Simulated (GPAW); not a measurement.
## 3d dopants in InAs: moments across the series

One cation of InAs is replaced by one 3d element after another. What moment does each carry?

Main program and level: GPAW 26.7.0; PBE; plane waves with GPAW's PAW setups, scalar-relativistic.

### 1. The starting structure

The structure is tetragonal, space group P-42m (No. 111). The conventional cell has a = 12.116 Å, b = 12.116 Å, c = 6.058 Å, α = 90.00°, β = 90.00°, γ = 90.00°. Nearest to Ti lie 4 As at 2.62 Å. Nearest to As lie 3 In at 2.62 Å and 1 Ti at 2.62 Å. In has 4 As at 2.62 Å nearest. Nearest to As lie 4 In at 2.62 Å. As has 4 In at 2.62 Å nearest. Model cell: substitutional dopants on the host's lattice, its constants typed without a cited source, atoms not relaxed. Farther neighbours are not listed.

This is the first member shown.

### 2. The first member

This run shows input and output; the others differ as the table says.

File order1.py:

```python
import json
import numpy as np
from ase import Atoms
from ase.parallel import paropen, parprint
from gpaw import GPAW

atoms = Atoms(['Ti', 'As', 'In', 'As', 'In', 'As', 'In', 'As', 'In', 'As', 'In', 'As', 'In', 'As', 'In', 'As', 'In', 'As', 'In', 'As', 'In', 'As', 'In', 'As', 'In', 'As', 'In', 'As', 'In', 'As', 'In', 'As'],
    cell=[[12.116, 0.0, 0.0],
         [0.0, 12.116, 0.0],
         [0.0, 0.0, 6.058]],
    scaled_positions=[[0.0, 0.0, 0.0],
         [0.125, 0.125, 0.25],
         [0.0, 0.25, 0.5],
         [0.125, 0.375, 0.75],
         [0.25, 0.0, 0.5],
         [0.375, 0.125, 0.75],
         [0.25, 0.25, 0.0],
         [0.375, 0.375, 0.25],
         [0.0, 0.5, 0.0],
         [0.125, 0.625, 0.25],
         [0.0, 0.75, 0.5],
         [0.125, 0.875, 0.75],
         [0.25, 0.5, 0.5],
         [0.375, 0.625, 0.75],
         [0.25, 0.75, 0.0],
         [0.375, 0.875, 0.25],
         [0.5, 0.0, 0.0],
         [0.625, 0.125, 0.25],
         [0.5, 0.25, 0.5],
         [0.625, 0.375, 0.75],
         [0.75, 0.0, 0.5],
         [0.875, 0.125, 0.75],
         [0.75, 0.25, 0.0],
         [0.875, 0.375, 0.25],
         [0.5, 0.5, 0.0],
         [0.625, 0.625, 0.25],
         [0.5, 0.75, 0.5],
         [0.625, 0.875, 0.75],
         [0.75, 0.5, 0.5],
         [0.875, 0.625, 0.75],
         [0.75, 0.75, 0.0],
         [0.875, 0.875, 0.25]],
    pbc=True,
    magmoms=[1.0, 0.0, 0.0, 0.0, 0.0, 0.0, 0.0, 0.0, 0.0, 0.0, 0.0, 0.0, 0.0, 0.0, 0.0, 0.0, 0.0, 0.0, 0.0, 0.0, 0.0, 0.0, 0.0, 0.0, 0.0, 0.0, 0.0, 0.0, 0.0, 0.0, 0.0, 0.0])
atoms.calc = GPAW(mode={'name': 'pw', 'ecut': 450},
    xc='PBE',
    kpts={'size': (3, 3, 5), 'gamma': True},
    occupations={'name': 'fermi-dirac', 'width': 0.05},
    convergence={'density': 1e-05, 'energy': 1e-05},
    maxiter=200,
    mixer={'name': 'pulay', 'beta': 0.05, 'nmaxold': 6, 'weight': 50},
    symmetry={'tolerance': 1e-4},
    txt='order1.txt')
e = atoms.get_potential_energy(force_consistent=True)
res = {'free_energy': e, 'energy_sigma0': atoms.get_potential_energy(), 'fermi_energy': atoms.calc.get_fermi_level()}
res['moments'] = atoms.get_magnetic_moments().tolist()
res['total'] = atoms.get_magnetic_moment()
parprint('site moments (muB):', np.round(res['moments'], 3))
parprint(f"total moment: {res['total']:.3f} muB")
parprint(f'free energy: {e:.6f} eV')
atoms.calc.write('order1.gpw')
with paropen('results.json', 'w') as f:
    json.dump(res, f)
```

Run with:

```bash
OMP_NUM_THREADS=1 mpirun -n 4 gpaw python order1.py > order1.log
```

Numbers of over 12 decimals in the logs are rounded to 6 here.

What it wrote:

```text
site moments (muB): [ 0.719 -0.015  0.004 -0.     0.004 -0.     0.002 -0.001 -0.    -0.
  0.004 -0.015  0.    -0.001  0.002 -0.    -0.    -0.     0.    -0.001
  0.004 -0.015  0.002 -0.    -0.    -0.001  0.    -0.     0.    -0.
  0.002 -0.015]
total moment: 0.956 muB
free energy: -129.474066 eV

--- order1.txt ---
Input parameters:
  mode=PW(ecut=450),
  convergence={'density': 1e-05, 'energy': 1e-05},
  kpts=MonkhorstPack(size=(3, 3, 5), gamma=True),
  maxiter=200,
  mixer=Pulay(name='pulay', nmaxold=6, beta=0.05, weight=50, sigma=0.015, g_ss=None),
  occupations=Occupations(name='fermi-dirac', width=0.05),
  symmetry=Symmetry(tolerance=0.0001),
  xc=XC(name='PBE')

Diagonalizing LCAO Hamiltonian
Converting LCAO to pw mode
        .-----------------------------.
       /|                             |
      / |                             |
     /  |  As             As          |
    /   |        As             As    |
   /  In|            In               |
  /    As         As  As         As   |
 *      .---In-------------In---------.
 |     / As  As         As  As       /
 | In /       In  In         In     /
 |   In In     As   In  In    As   /
 |  / As             As           /
 | /      In             In      /
 |/                             /
 Ti-------------In-------------*

Atoms  # Å, Bohr magnetons
|    | symbol |         x |         y |        z |    initial magnetic moments |
|----|--------|-----------|-----------|----------|-----------------------------|
|  0 |     Ti |  0.000000 |  0.000000 | 0.000000 | ( 0.0000,  0.0000,  1.0000) |
[...]
Zero:              3.080520
  External:          0.000000
  Xc:             -162.803993
  Entropy:          -0.049085
  Spinorbit:         0.000000
  ----------------------------
  Free energy:    -129.474066
  Extrapolated:   -129.449523

dipole moment: (-160.574166, -160.574166, -161.729540)  # |e|*Ang

Total magnetic moment: (0.000000, 0.000000, 0.955520)

Local magnetic moments
|        x |        y |         z |
|----------|----------|-----------|
| 0.000000 | 0.000000 |  0.718768 |  # Ti   0
| 0.000000 | 0.000000 | -0.015439 |  # As   1
| 0.000000 | 0.000000 |  0.004086 |  # In   2
| 0.000000 | 0.000000 | -0.000065 |  # As   3
| 0.000000 | 0.000000 |  0.004086 |  # In   4
[...]
| 0.000000 | 0.000000 |  0.000024 |  # In  28
| 0.000000 | 0.000000 | -0.000065 |  # As  29
| 0.000000 | 0.000000 |  0.001614 |  # In  30
| 0.000000 | 0.000000 | -0.015439 |  # As  31

Fermi level: 5.235
Eigenvalues  # (at kpt = [0.000, 0.000, 0.000])
| band index |      eig [eV] | occ [0-1] |      eig [eV] | occ [0-1] |
|------------|---------------|-----------|---------------|-----------|
|          0 |       -52.679 |     1.000 |       -51.877 |     1.000 |
|        ... |               |           |               |           |
|        137 |         3.653 |     1.000 |         3.682 |     1.000 |
|        138 |         3.653 |     1.000 |         3.682 |     1.000 |
|        139 |         3.701 |     1.000 |         3.696 |     1.000 |
|        140 |         4.488 |     1.000 |         4.532 |     1.000 |
[...]
|        150 |         6.624 |     0.000 |         6.768 |     0.000 |
|        151 |         6.624 |     0.000 |         6.768 |     0.000 |
|        152 |         6.883 |     0.000 |         6.884 |     0.000 |
|        ... |               |           |               |           |
|        176 |         9.244 |     0.000 |         9.261 |     0.000 |

No gap
No difference between direct/indirect transitions

[key lines of the parts left out:]
Converged in 27 steps
```

The job ended after 19 min (4 MPI ranks of Arm Neoverse V1, shared host; peak memory 3.3 GiB; 78 min of CPU time).

After 27 cycles the largest moment stands at 0.719 μB.

### 3. The series

All use a 3×3×5 mesh. Each dopant starts with a moment; a run without spin polarisation gives the energy that the moment gains.

```csv
dopant,moment in its sphere (μB),net moment (μB a cell),largest moment elsewhere (μB),gain by spin polarisation (meV)
Ti,+0.72,0.96,-0.02,152
V,+1.94,1.98,-0.04,850
Cr,+3.13,2.96,-0.07,1383
Mn,+3.93,4.05,-0.03,1891
Co,+2.03,2.22,-0.01,672
Ni,+1.19,2.42,+0.07,191
Cu,+0.00,0.00,+0.00,-0
```

### 4. What came out

- largest net moment: 4.05 μB (Mn)
- within 0.02 of a whole number of μB: none
- no settled moment: Cu

The net moment is largest for Mn, 4.05 μB, and vanishes or is a mere residue for Cu. Each dopant had one start, so another spin state can lie lower; in so small a cell the dopant levels widen into bands, and with the smearing this can quench a moment. The atoms were not relaxed, which can shift moments and couplings. Trends hold for the rows shown; the series may have further members. Spin–orbit coupling is left out.

[Logs and program files are shortened in this print: banners, set-up blocks, solver, clock and traceback lines can be left out without a mark of their own.]

[Logs are printed without paths, hosts, clocks, repeated set-up lines and the standing remarks that a program may print on its own settings, such as how far it seeks lower states.]

[Hosts, paths, dates, database ids (printed as entryN), source tags and the programs' standing remarks are cut or masked in the printed files.]

[Where a cell is said to come from a database of computed structures, the database is the Materials Project.]
